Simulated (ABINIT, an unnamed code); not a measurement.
## Phonons of GeBr2 (Fm-3m) against volume

Aim: how the phonons of GeBr2 (Fm-3m) shift with volume.

Calculated with ABINIT 10.8.3; DFT LDA, scalar-relativistic, plane waves, HGH norm-conserving pseudopotentials.

This is a report of a sequence of runs, with most program output left out.

The structure was built from a prototype and need not be the compound's stable phase.

### Step 1. The structure

It takes space group Fm-3m (No. 225, cubic). Conventional cell: a = 6.778 Å, b = 6.778 Å, c = 6.778 Å, α = 90.00°, β = 90.00°, γ = 90.00°. Nearest to Ge lie 8 Br at 2.94 Å. Nearest to Br lie 4 Ge at 2.94 Å. Farther neighbours and most contacts between anions are not listed.

### Step 2. Relaxation

The harmonic expansion needs vanishing forces, and a free crystal bears no stress, so cell and atoms are brought to rest. Stress is more sensitive to the basis than forces are: the last 3 Ha under the cutoff are smoothed with ecutsm, and the cutoff is raised above that of the later runs.

The starting cell comes from a relaxation made beforehand in the unnamed code (LDA, PseudoDojo NC).

relax.abi reads:

```
# relaxation
ionmov 2
optcell 2
dilatmx 1.08
ntime 40
tolmxf 1.0d-05
tolvrs 1.0d-14
prtwf 0
prtden 0
chksymtnons 0

# basis, mesh and filling
ecut 26.0
ecutsm 3.0
ixc 7
ngkpt 6 6 6
nshiftk 1
shiftk 0.0 0.0 0.0
istwfk *1
occopt 1
nband 9
nstep 100
diemac 9.0
prtebands 0
prtgsr 0
useylm 1

# cell and atoms
acell 9.057328537 9.057328537 9.057328537
rprim 
    0.0 0.7071067812 0.7071067812
    0.7071067812 0.0 0.7071067812
    0.7071067812 0.7071067812 0.0
ntypat 2
znucl 32 35
natom 3
typat 1 2 2
xred 
    0.0 0.0 0.0
    0.25 0.25 0.25
    0.75 0.75 0.75
pp_dirpath "./pseudo"
pseudos "Ge.hgh, Br.hgh"
```

Command:

```sh
$ OMP_NUM_THREADS=1 mpirun -n 4 abinit relax.abi > relax.log
```

Elapsed: 10 s, on 4 MPI ranks of AMD EPYC 9R45, shared host.

Little changed from the start: no atom moved by 0.005 Å and no cell edge by 0.1 %.

This step gave:

| Item | Value |
| --- | --- |
| volume per atom | 25.93 Å³ |
| pressure | 6.58e-5 GPa |

### Step 3. Self-consistent run for the response

The response is built on these wavefunctions, so the potential is converged far more tightly than an energy would need.

gs.abi reads:

```
# ground state
tolvrs 1.0d-16
prtden 1
prtwf 1

# basis, mesh and filling
ecut 20.0
ixc 7
ngkpt 6 6 6
nshiftk 1
shiftk 0.0 0.0 0.0
istwfk *1
occopt 1
nband 9
nstep 100
diemac 9.0
prtebands 0
prtgsr 0
useylm 1

# cell and atoms
acell 9.054919943 9.054919943 9.054919943
rprim 
    0.0 0.7071067812 0.7071067812
    0.7071067812 0.0 0.7071067812
    0.7071067812 0.7071067812 0.0
ntypat 2
znucl 32 35
natom 3
typat 1 2 2
xred 
    0.0 0.0 0.0
    0.25 0.25 0.25
    0.75 0.75 0.75
pp_dirpath "./pseudo"
pseudos "Ge.hgh, Br.hgh"
```

Command:

```sh
$ OMP_NUM_THREADS=1 mpirun -n 4 abinit gs.abi > gs.log
```

It took 2.9 s on 4 MPI ranks; 11 s of CPU time.

Read from the output:

```
pressure : -2.276 GPa
```

The cell stands at -2.3 GPa: the relaxation ran with a smoothed and higher cutoff, and the difference is a stress of the finite basis.

### Step 4. Empty bands

Empty bands on the ground state's density check that the gap assumed so far is there in this cell.

gap.abi reads:

```
# empty bands on the ground state's density
iscf -2
getden_filepath "gso_DEN"
tolwfr 1.0d-12
nbdbuf 2
prtwf 0

# basis, mesh and filling
ecut 20.0
ixc 7
ngkpt 6 6 6
nshiftk 1
shiftk 0.0 0.0 0.0
istwfk *1
occopt 1
nband 13
nstep 100
diemac 9.0
prtebands 0
prtgsr 0
useylm 1

# cell and atoms
acell 9.054919943 9.054919943 9.054919943
rprim 
    0.0 0.7071067812 0.7071067812
    0.7071067812 0.0 0.7071067812
    0.7071067812 0.7071067812 0.0
ntypat 2
znucl 32 35
natom 3
typat 1 2 2
xred 
    0.0 0.0 0.0
    0.25 0.25 0.25
    0.75 0.75 0.75
pp_dirpath "./pseudo"
pseudos "Ge.hgh, Br.hgh"
```

Command:

```sh
$ OMP_NUM_THREADS=1 mpirun -n 4 abinit gap.abi > gap.log
```

The job ended after 1.8 s (4 MPI ranks).

This step gave:

| Property | Result |
| --- | --- |
| gap on the k-mesh | 1.624 eV |

In this cell the gap on the mesh is 1.6 eV, indirect (smallest direct 2.0 eV), so fixed occupations hold.

### Step 5. Linear response at Γ

The derivative of the wavefunctions by k comes first, since the response to a field is built on it; then the field and the displacements that symmetry doesn't supply are solved at q = 0.

It reads the wavefunctions written in step 3.

dfpt_gamma.abi reads:

```
ndtset 2

# common to the responses
getwfk_filepath "gso_WFK"
kptopt 2
nqpt 1
qpt 0.0 0.0 0.0
asr 0
chneut 0

# d/dk
rfelfd1 2
rfdir1 1 1 1
iscf1 -3
tolwfr1 1.0d-20

# displacements, field
rfphon2 1
rfatpol2 1 3
rfdir2 1 1 1
rfelfd2 3
getddk2 1
tolvrs2 1.0d-10
prtwf2 0

# basis, mesh and filling
ecut 20.0
ixc 7
ngkpt 6 6 6
nshiftk 1
shiftk 0.0 0.0 0.0
istwfk *1
occopt 1
nband 9
nstep 100
diemac 9.0
prtebands 0
prtgsr 0
useylm 1

# cell and atoms
acell 9.054919943 9.054919943 9.054919943
rprim 
    0.0 0.7071067812 0.7071067812
    0.7071067812 0.0 0.7071067812
    0.7071067812 0.7071067812 0.0
ntypat 2
znucl 32 35
natom 3
typat 1 2 2
xred 
    0.0 0.0 0.0
    0.25 0.25 0.25
    0.75 0.75 0.75
pp_dirpath "./pseudo"
pseudos "Ge.hgh, Br.hgh"
```

Command:

```sh
$ OMP_NUM_THREADS=1 mpirun -n 4 abinit dfpt_gamma.abi > dfpt_gamma.log
```

It took 65 s on 4 MPI ranks.

Numbers from this step:

| Item | Value |
| --- | --- |
| miss of the charge sum rule | 0.01017 e |
| largest acoustic frequency at the zone centre before the sum rule | 2.16 cm⁻¹ |
| highest optical zone-centre mode (no LO-TO term) | 133.0 cm⁻¹ |
| lowest optical zone-centre mode | -36.76 cm⁻¹ |
| mean high-frequency dielectric constant | 8.316 |
| largest Born charge in size (third of the trace) | 4.387 e |

Born charge (rows field, columns displacement), before the sum rule (e), principal values of the symmetric part by kind of site:

| atom | atoms with these values | low | middle | high | mean |
| --- | --- | --- | --- | --- | --- |
| Ge1 | 1 | 4.39 | 4.39 | 4.39 | 4.39 |
| Br2 | 2 | -2.20 | -2.20 | -2.20 | -2.20 |

In full for Br2:

```
-2.20  0.00  0.00
 0.00 -2.20  0.00
 0.00  0.00 -2.20
```

High-frequency dielectric tensor:

```
8.32 0.00 0.00
0.00 8.32 0.00
0.00 0.00 8.32
```

The acoustic modes at Γ come out as far as 2.2 cm⁻¹ from zero, where they should vanish, a small numerical error; the Born charges miss their sum rule by 0.010 e, which is good. The lowest optical mode is imaginary, 37i cm⁻¹, an instability at this level and on this k mesh.

### Step 6. Modes with the sum rule

anaddb reads the merged derivatives, imposes the acoustic sum rule and charge neutrality, and adds the LO-TO term along chosen directions.

anaddb.abi reads:

```
ddb_filepath "gamma_DDB"
output_file "anaddb.abo"
outdata_prefix "anaddb"
asr 1
chneut 1
enunit 2
eivec 1
nph1l 1
qph1l 0.0 0.0 0.0 1.0
dieflag 2
nph2l 3
qph2l 
    1.0 0.0 0.0 0.0
    0.0 0.0 1.0 0.0
    1.0 1.0 1.0 0.0
```

mrgddb.in reads:

```
gamma_DDB
merged
2
dfpt_gammao_DS2_DDB
gso_DDB
```

Command:

```sh
$ mrgddb < mrgddb.in > mrgddb.log
$ OMP_NUM_THREADS=1 anaddb anaddb.abi > anaddb.log
```

Run time: 0.71 s. Hardware: 1 thread.

This step gave:

```yaml
highest_optical_zone_centre_mode_no_lo_to_term: 132.9 cm⁻¹
lowest_optical_zone_centre_mode: -36.8 cm⁻¹
highest_mode_moved_by_the_lo_to_term: 167.4 cm⁻¹
```

No LO-TO term; unit eigenvectors of the mass-weighted matrix, from anaddb's displacements. Modes at Γ, with each element's share of the kinetic energy (negative means imaginary):

| mode | frequency (cm⁻¹) | symmetry | Ge % | Br % |
| --- | --- | --- | --- | --- |
| 1 | -36.8 | T1u | 69 | 31 |
| 2 | -36.8 | T1u | 69 | 31 |
| 3 | -36.8 | T1u | 69 | 31 |
| 4 | 0.0 | acoustic | 31 | 69 |
| 5 | 0.0 | acoustic | 31 | 69 |
| 6 | 0.0 | acoustic | 31 | 69 |
| 7 | 133.0 | T2g | 0 | 100 |
| 8 | 133.0 | T2g | 0 | 100 |
| 9 | 133.0 | T2g | 0 | 100 |

Displacements in mode 1 (-36.8 cm⁻¹), the largest set to 1:
```
Ge1  0.00  0.00 -1.00
Br2  0.00  0.00  0.45
Br3  0.00  0.00  0.45
```

Displacements in mode 7 (133.0 cm⁻¹), the largest set to 1:
```
Ge1  0.00  0.00  0.00
Br2  0.00  0.00 -1.00
Br3  0.00  0.00  1.00
```

With imaginary modes the relaxed-ion tensors have no meaning and are not tabulated.

The rule moves no optical mode by more than 0.1 cm⁻¹.

### Step 7. Phonons on a q mesh

Linear response treats each wavevector in the unit cell, with no supercell; the 2×2×2 mesh fixes the range of the force constants to be had.

dfpt_q.abi reads:

```
ndtset 2

# wavevectors
qpt1 0.5 0.0 0.0
qpt2 0.5 0.5 0.0

# displacements
getwfk_filepath "gso_WFK"
getwfq_filepath "gso_WFK"
kptopt 3
nqpt 1
rfphon 1
rfatpol 1 3
rfdir 1 1 1
tolvrs 1.0d-10
prtwf 0

# basis, mesh and filling
ecut 20.0
ixc 7
ngkpt 6 6 6
nshiftk 1
shiftk 0.0 0.0 0.0
istwfk *1
occopt 1
nband 9
nstep 100
diemac 9.0
prtebands 0
prtgsr 0
useylm 1

# cell and atoms
acell 9.054919943 9.054919943 9.054919943
rprim 
    0.0 0.7071067812 0.7071067812
    0.7071067812 0.0 0.7071067812
    0.7071067812 0.7071067812 0.0
ntypat 2
znucl 32 35
natom 3
typat 1 2 2
xred 
    0.0 0.0 0.0
    0.25 0.25 0.25
    0.75 0.75 0.75
pp_dirpath "./pseudo"
pseudos "Ge.hgh, Br.hgh"
```

Command:

```sh
$ OMP_NUM_THREADS=1 mpirun -n 4 abinit dfpt_q.abi > dfpt_q.log
```

It took 2.6 min on 4 MPI ranks.

This step gave:

- lowest mode on the q mesh (acoustic ones at the zone centre apart): -69.39 cm⁻¹

Frequencies (cm⁻¹) before the sum rule at the irreducible wavevectors but Γ, which is solved apart; negative means imaginary. Frequencies by wavevector:

| q (fractions) | star | mode 1 | mode 2 | mode 3 | mode 4 | mode 5 | mode 6 | mode 7 | mode 8 | mode 9 |
| --- | --- | --- | --- | --- | --- | --- | --- | --- | --- | --- |
| 0.5 0 0 | 4 | -59.74 | -59.74 | 76.1 | 80.97 | 80.97 | 110.8 | 110.8 | 119.2 | 120.7 |
| 0.5 0.5 0 | 3 | -69.39 | -69.39 | -53.51 | -9.79 | -9.79 | 118.3 | 118.3 | 152.7 | 154.3 |

### Step 8. Interpolated phonon bands

anaddb transforms the dynamical matrices to force constants, with the dipole-dipole part treated apart, and back along the path; points of the mesh come back as solved, but for the sum rule and, in polar crystals, the LO-TO term at Γ; the rest is interpolation.

anaddb.abi reads:

```
ddb_filepath "all_DDB"
output_file "anaddb.abo"
outdata_prefix "anaddb"
ifcflag 1
ngqpt 2 2 2
nqshft 1
q1shft 0.0 0.0 0.0
asr 1
chneut 1
dipdip 1
dipquad 0
quadquad 0
enunit 0
eivec 0
nph1l 62
qph1l 
    5.0d-06 0.0 5.0d-06 1.0
    0.05 0.0 0.05 1.0
    0.1 0.0 0.1 1.0
    0.15 0.0 0.15 1.0
    0.2 0.0 0.2 1.0
    0.25 0.0 0.25 1.0
    0.3 0.0 0.3 1.0
    0.35 0.0 0.35 1.0
    0.4 0.0 0.4 1.0
    0.45 0.0 0.45 1.0
    0.5 0.0 0.5 1.0
    0.5125 0.025 0.5125 1.0
    0.525 0.05 0.525 1.0
    0.5375 0.075 0.5375 1.0
    0.55 0.1 0.55 1.0
    0.5625 0.125 0.5625 1.0
    0.575 0.15 0.575 1.0
    0.5875 0.175 0.5875 1.0
    0.6 0.2 0.6 1.0
    0.6125 0.225 0.6125 1.0
    0.625 0.25 0.625 1.0
    0.375 0.375 0.75 1.0
    0.3375 0.3375 0.675 1.0
    0.3 0.3 0.6 1.0
    0.2625 0.2625 0.525 1.0
    0.225 0.225 0.45 1.0
    0.1875 0.1875 0.375 1.0
    0.15 0.15 0.3 1.0
    0.1125 0.1125 0.225 1.0
    0.075 0.075 0.15 1.0
    0.0375 0.0375 0.075 1.0
    5.0d-06 5.0d-06 5.0d-06 1.0
    0.05 0.05 0.05 1.0
    0.1 0.1 0.1 1.0
    0.15 0.15 0.15 1.0
    0.2 0.2 0.2 1.0
    0.25 0.25 0.25 1.0
    0.3 0.3 0.3 1.0
    0.35 0.35 0.35 1.0
    0.4 0.4 0.4 1.0
    0.45 0.45 0.45 1.0
    0.5 0.5 0.5 1.0
    0.5 0.475 0.525 1.0
    0.5 0.45 0.55 1.0
    0.5 0.425 0.575 1.0
    0.5 0.4 0.6 1.0
    0.5 0.375 0.625 1.0
    0.5 0.35 0.65 1.0
    0.5 0.325 0.675 1.0
    0.5 0.3 0.7 1.0
    0.5 0.275 0.725 1.0
    0.5 0.25 0.75 1.0
    0.5 0.225 0.725 1.0
    0.5 0.2 0.7 1.0
    0.5 0.175 0.675 1.0
    0.5 0.15 0.65 1.0
    0.5 0.125 0.625 1.0
    0.5 0.1 0.6 1.0
    0.5 0.075 0.575 1.0
    0.5 0.05 0.55 1.0
    0.5 0.025 0.525 1.0
    0.5 0.0 0.5 1.0
```

mrgddb.in reads:

```
all_DDB
merged
3
dfpt_gammao_DS2_DDB
dfpt_qo_DS1_DDB
dfpt_qo_DS2_DDB
```

Command:

```sh
$ mrgddb < mrgddb.in > mrgddb.log
$ OMP_NUM_THREADS=1 anaddb anaddb.abi > anaddb.log
```

The job ended after 0.74 s (1 thread).

Read from the output:

```yaml
lowest_frequency_on_the_path: -71.36 cm⁻¹
```

Anaddb, dipole-dipole term. The phonon branches at the labelled points (cm⁻¹):

| point | branch 1 | branch 2 | branch 3 | branch 4 | branch 5 | branch 6 | branch 7 | branch 8 | branch 9 |
| --- | --- | --- | --- | --- | --- | --- | --- | --- | --- |
| Γ | -37 | -37 | 0 | 0 | 0 | 133 | 133 | 133 | 167 |
| halfway | -66 | -66 | 26 | 26 | 89 | 101 | 127 | 127 | 164 |
| X | -69 | -69 | -54 | -10 | -10 | 118 | 118 | 153 | 154 |
| halfway | -68 | -60 | -50 | 21 | 22 | 118 | 119 | 144 | 152 |
| U | -62 | -42 | -19 | 46 | 46 | 115 | 121 | 121 | 147 |
| jump to K | -62 | -42 | -19 | 46 | 46 | 115 | 121 | 121 | 147 |
| halfway | -56 | -40 | 34 | 72 | 81 | 107 | 108 | 130 | 145 |
| Γ | -37 | -37 | 0 | 0 | 0 | 133 | 133 | 133 | 167 |
| halfway | -48 | -48 | 56 | 58 | 58 | 122 | 122 | 123 | 148 |
| L | -60 | -60 | 76 | 81 | 81 | 111 | 111 | 119 | 121 |
| halfway | -62 | 9 | 50 | 62 | 74 | 99 | 103 | 129 | 135 |
| W | -71 | -36 | -28 | 73 | 73 | 100 | 100 | 137 | 140 |
| halfway | -70 | -47 | -40 | -16 | 46 | 112 | 125 | 136 | 150 |
| X | -69 | -69 | -54 | -10 | -10 | 118 | 118 | 153 | 154 |

The path dips to 71i cm⁻¹.

### Step 9. Density of states

Sums over the zone need many more wavevectors than were solved, so the interpolation is sampled on a dense mesh.

anaddb.abi reads:

```
ddb_filepath "all_DDB"
output_file "anaddb.abo"
outdata_prefix "anaddb"
ifcflag 1
ngqpt 2 2 2
nqshft 1
q1shft 0.0 0.0 0.0
asr 1
chneut 1
dipdip 1
dipquad 0
quadquad 0
prtdos 2
ng2qpt 12 12 12
dosdeltae 4.5563e-06
ntemper 11
temperinc 100.0
tempermin 0.0
```

Command:

```sh
$ OMP_NUM_THREADS=1 anaddb anaddb.abi > anaddb.log
```

Wall time 1.4 s (1 thread).

Read from the output:

| Property | Result |
| --- | --- |
| share of modes beyond 3i cm⁻¹ on the dense interpolated mesh | 0.2377 |

The phonon density of states has structure finer than the step of the table below, so its rows give means over 5 cm⁻¹, whole bins alone (the curve runs from -99.4 to 185 cm⁻¹). Peaks (cm⁻¹: height): -60.4: 0.0824, -46.4: 0.0500, 72.6: 0.0750, 104.6: 0.0877, 127.6: 0.141, 139.6: 0.0615.

Tetrahedra. The phonon density of states by wavenumber; means over each step:

wavenumber (cm⁻¹), phonon density of states (1/cm⁻¹/cell) and a bar:
```
      -75      0.000 
      -70      0.036 ##########
      -65      0.064 ##################
      -60      0.075 #####################
      -55      0.050 ##############
      -50      0.036 ##########
      -45      0.045 #############
      -40      0.033 #########
      -35      0.027 #######
      -30      0.025 #######
      -25      0.015 ####
      -20      0.009 ###
      -15      0.006 ##
      -10      0.004 #
       -5      0.004 #
        0      0.004 #
        5      0.005 #
       10      0.006 ##
       15      0.010 ###
       20      0.014 ####
       25      0.020 ######
       30      0.032 #########
       35      0.038 ###########
       40      0.039 ###########
       45      0.042 ############
       50      0.044 ############
       55      0.045 ############
       60      0.049 ##############
       65      0.052 ##############
       70      0.063 ##################
       75      0.054 ###############
       80      0.033 #########
       85      0.019 #####
       90      0.004 #
       95      0.014 ####
      100      0.061 #################
      105      0.084 #######################
      110      0.079 ######################
      115      0.064 ##################
      120      0.074 #####################
      125      0.108 ##############################
      130      0.102 ############################
      135      0.039 ###########
      140      0.058 ################
      145      0.042 ############
      150      0.031 #########
      155      0.023 ######
      160      0.014 ####
      165      0.003 #
      170      0.000
```

### Step 10. Self-consistent run for the response, volume × 0.98

Edit gs.abi of step 3 so:

```diff
@@ -21,3 +21,3 @@
 # cell and atoms
-acell 9.054919943 9.054919943 9.054919943
+acell 8.994146837 8.994146837 8.994146837
 rprim
```

Command:

```sh
$ OMP_NUM_THREADS=1 mpirun -n 4 abinit gs.abi > gs.log
```

The job ended after 2.8 s (4 MPI ranks).

This step gave:

```yaml
volume_per_atom: 25.41 Å³
pressure: -1.324 GPa
```

The printed pressure carries the offset of the base run, -2.3 GPa; against it the change of volume adds +0.95 GPa.

### Step 11. Zone-centre response, volume × 0.98

It reads the wavefunctions written in step 10.

Edit dfpt_gamma.abi of step 5 so:

```diff
@@ -41,3 +41,3 @@
 # cell and atoms
-acell 9.054919943 9.054919943 9.054919943
+acell 8.994146837 8.994146837 8.994146837
 rprim
```

Command:

```sh
$ OMP_NUM_THREADS=1 mpirun -n 4 abinit dfpt_gamma.abi > dfpt_gamma.log
```

Elapsed: 63 s, on 4 MPI ranks; 4.2 min of CPU time.

Numbers from this step:

| Quantity | Value |
| --- | --- |
| miss of the charge sum rule | 0.01101 e |
| largest acoustic frequency at the zone centre before the sum rule | 2.15 cm⁻¹ |
| highest optical zone-centre mode (no LO-TO term) | 137.2 cm⁻¹ |
| lowest optical zone-centre mode | -19.69 cm⁻¹ |
| mean high-frequency dielectric constant | 8.409 |
| largest Born charge in size (third of the trace) | 4.400 e |

Born charge (rows field, columns displacement), before the sum rule (e), principal values of the symmetric part by kind of site:

| atom | atoms with these values | low | middle | high | mean |
| --- | --- | --- | --- | --- | --- |
| Ge1 | 1 | 4.40 | 4.40 | 4.40 | 4.40 |
| Br2 | 2 | -2.21 | -2.21 | -2.21 | -2.21 |

In full for Ge1:

```
4.40 0.00 0.00
0.00 4.40 0.00
0.00 0.00 4.40
```

### Step 12. Phonons on a q mesh, volume × 0.98

Edit dfpt_q.abi of step 7 so:

```diff
@@ -33,3 +33,3 @@
 # cell and atoms
-acell 9.054919943 9.054919943 9.054919943
+acell 8.994146837 8.994146837 8.994146837
 rprim
```

Command:

```sh
$ OMP_NUM_THREADS=1 mpirun -n 4 abinit dfpt_q.abi > dfpt_q.log
```

Wall time 2.5 min (4 MPI ranks).

This step gave:

- lowest mode on the q mesh (acoustic ones at the zone centre apart): -63.82 cm⁻¹

Frequencies (cm⁻¹) before the sum rule at the irreducible wavevectors but Γ, which is solved apart; negative means imaginary. Frequencies by wavevector:

| q (fractions) | star | mode 1 | mode 2 | mode 3 | mode 4 | mode 5 | mode 6 | mode 7 | mode 8 | mode 9 |
| --- | --- | --- | --- | --- | --- | --- | --- | --- | --- | --- |
| 0.5 0 0 | 4 | -51.99 | -51.99 | 82.88 | 82.88 | 84.02 | 114.6 | 114.6 | 122.1 | 122.5 |
| 0.5 0.5 0 | 3 | -63.82 | -63.82 | -52.04 | 11.91 | 11.91 | 121.6 | 121.6 | 156.3 | 158.8 |

### Step 13. Dispersion, volume × 0.98

anaddb.abi reads:

```
ddb_filepath "all_DDB"
output_file "anaddb.abo"
outdata_prefix "anaddb"
ifcflag 1
ngqpt 2 2 2
nqshft 1
q1shft 0.0 0.0 0.0
asr 1
chneut 1
dipdip 1
dipquad 0
quadquad 0
enunit 0
eivec 0
nph1l 62
qph1l 
    5.0d-06 0.0 5.0d-06 1.0
    0.05 0.0 0.05 1.0
    0.1 0.0 0.1 1.0
    0.15 0.0 0.15 1.0
    0.2 0.0 0.2 1.0
    0.25 0.0 0.25 1.0
    0.3 0.0 0.3 1.0
    0.35 0.0 0.35 1.0
    0.4 0.0 0.4 1.0
    0.45 0.0 0.45 1.0
    0.5 0.0 0.5 1.0
    0.5125 0.025 0.5125 1.0
    0.525 0.05 0.525 1.0
    0.5375 0.075 0.5375 1.0
    0.55 0.1 0.55 1.0
    0.5625 0.125 0.5625 1.0
    0.575 0.15 0.575 1.0
    0.5875 0.175 0.5875 1.0
    0.6 0.2 0.6 1.0
    0.6125 0.225 0.6125 1.0
    0.625 0.25 0.625 1.0
    0.375 0.375 0.75 1.0
    0.3375 0.3375 0.675 1.0
    0.3 0.3 0.6 1.0
    0.2625 0.2625 0.525 1.0
    0.225 0.225 0.45 1.0
    0.1875 0.1875 0.375 1.0
    0.15 0.15 0.3 1.0
    0.1125 0.1125 0.225 1.0
    0.075 0.075 0.15 1.0
    0.0375 0.0375 0.075 1.0
    5.0d-06 5.0d-06 5.0d-06 1.0
    0.05 0.05 0.05 1.0
    0.1 0.1 0.1 1.0
    0.15 0.15 0.15 1.0
    0.2 0.2 0.2 1.0
    0.25 0.25 0.25 1.0
    0.3 0.3 0.3 1.0
    0.35 0.35 0.35 1.0
    0.4 0.4 0.4 1.0
    0.45 0.45 0.45 1.0
    0.5 0.5 0.5 1.0
    0.5 0.475 0.525 1.0
    0.5 0.45 0.55 1.0
    0.5 0.425 0.575 1.0
    0.5 0.4 0.6 1.0
    0.5 0.375 0.625 1.0
    0.5 0.35 0.65 1.0
    0.5 0.325 0.675 1.0
    0.5 0.3 0.7 1.0
    0.5 0.275 0.725 1.0
    0.5 0.25 0.75 1.0
    0.5 0.225 0.725 1.0
    0.5 0.2 0.7 1.0
    0.5 0.175 0.675 1.0
    0.5 0.15 0.65 1.0
    0.5 0.125 0.625 1.0
    0.5 0.1 0.6 1.0
    0.5 0.075 0.575 1.0
    0.5 0.05 0.55 1.0
    0.5 0.025 0.525 1.0
    0.5 0.0 0.5 1.0
```

mrgddb.in is that of step 8.

Command:

```sh
$ mrgddb < mrgddb.in > mrgddb.log
$ OMP_NUM_THREADS=1 anaddb anaddb.abi > anaddb.log
```

Wall time 0.74 s (1 thread).

Numbers from this step:

```
lowest frequency on the path : -65.81 cm⁻¹
```

Anaddb, dipole-dipole term. Phonon branches along the path, in cm⁻¹:

| point | branch 1 | branch 2 | branch 3 | branch 4 | branch 5 | branch 6 | branch 7 | branch 8 | branch 9 |
| --- | --- | --- | --- | --- | --- | --- | --- | --- | --- |
| Γ | -20 | -20 | 0 | 0 | 0 | 137 | 137 | 137 | 172 |
| halfway | -60 | -60 | 29 | 29 | 93 | 104 | 131 | 131 | 168 |
| X | -64 | -64 | -52 | 12 | 12 | 122 | 122 | 156 | 159 |
| halfway | -62 | -53 | -49 | 27 | 28 | 121 | 122 | 148 | 157 |
| U | -56 | -39 | 24 | 49 | 50 | 118 | 124 | 125 | 151 |
| jump to K | -56 | -39 | 24 | 49 | 50 | 118 | 124 | 125 | 151 |
| halfway | -48 | -28 | 36 | 76 | 84 | 111 | 112 | 135 | 148 |
| Γ | -20 | -20 | 0 | 0 | 0 | 137 | 137 | 137 | 172 |
| halfway | -39 | -39 | 60 | 60 | 60 | 126 | 126 | 126 | 152 |
| L | -52 | -52 | 83 | 83 | 84 | 115 | 115 | 122 | 122 |
| halfway | -55 | 30 | 54 | 66 | 81 | 101 | 106 | 133 | 138 |
| W | -66 | -33 | -23 | 80 | 80 | 102 | 102 | 141 | 144 |
| halfway | -65 | -46 | -28 | -5 | 50 | 114 | 128 | 140 | 154 |
| X | -64 | -64 | -52 | 12 | 12 | 122 | 122 | 156 | 159 |

(Part 1 of 2 ends here.)

[Host names and launcher messages were left out of these logs when they were recorded.]

[Logs are printed without paths, hosts, clocks, repeated set-up lines and the standing remarks that a program may print on its own settings, such as how far it seeks lower states.]

[Hosts, paths, dates, database ids (printed as entryN), source tags and the programs' standing remarks are cut or masked in the printed files.]
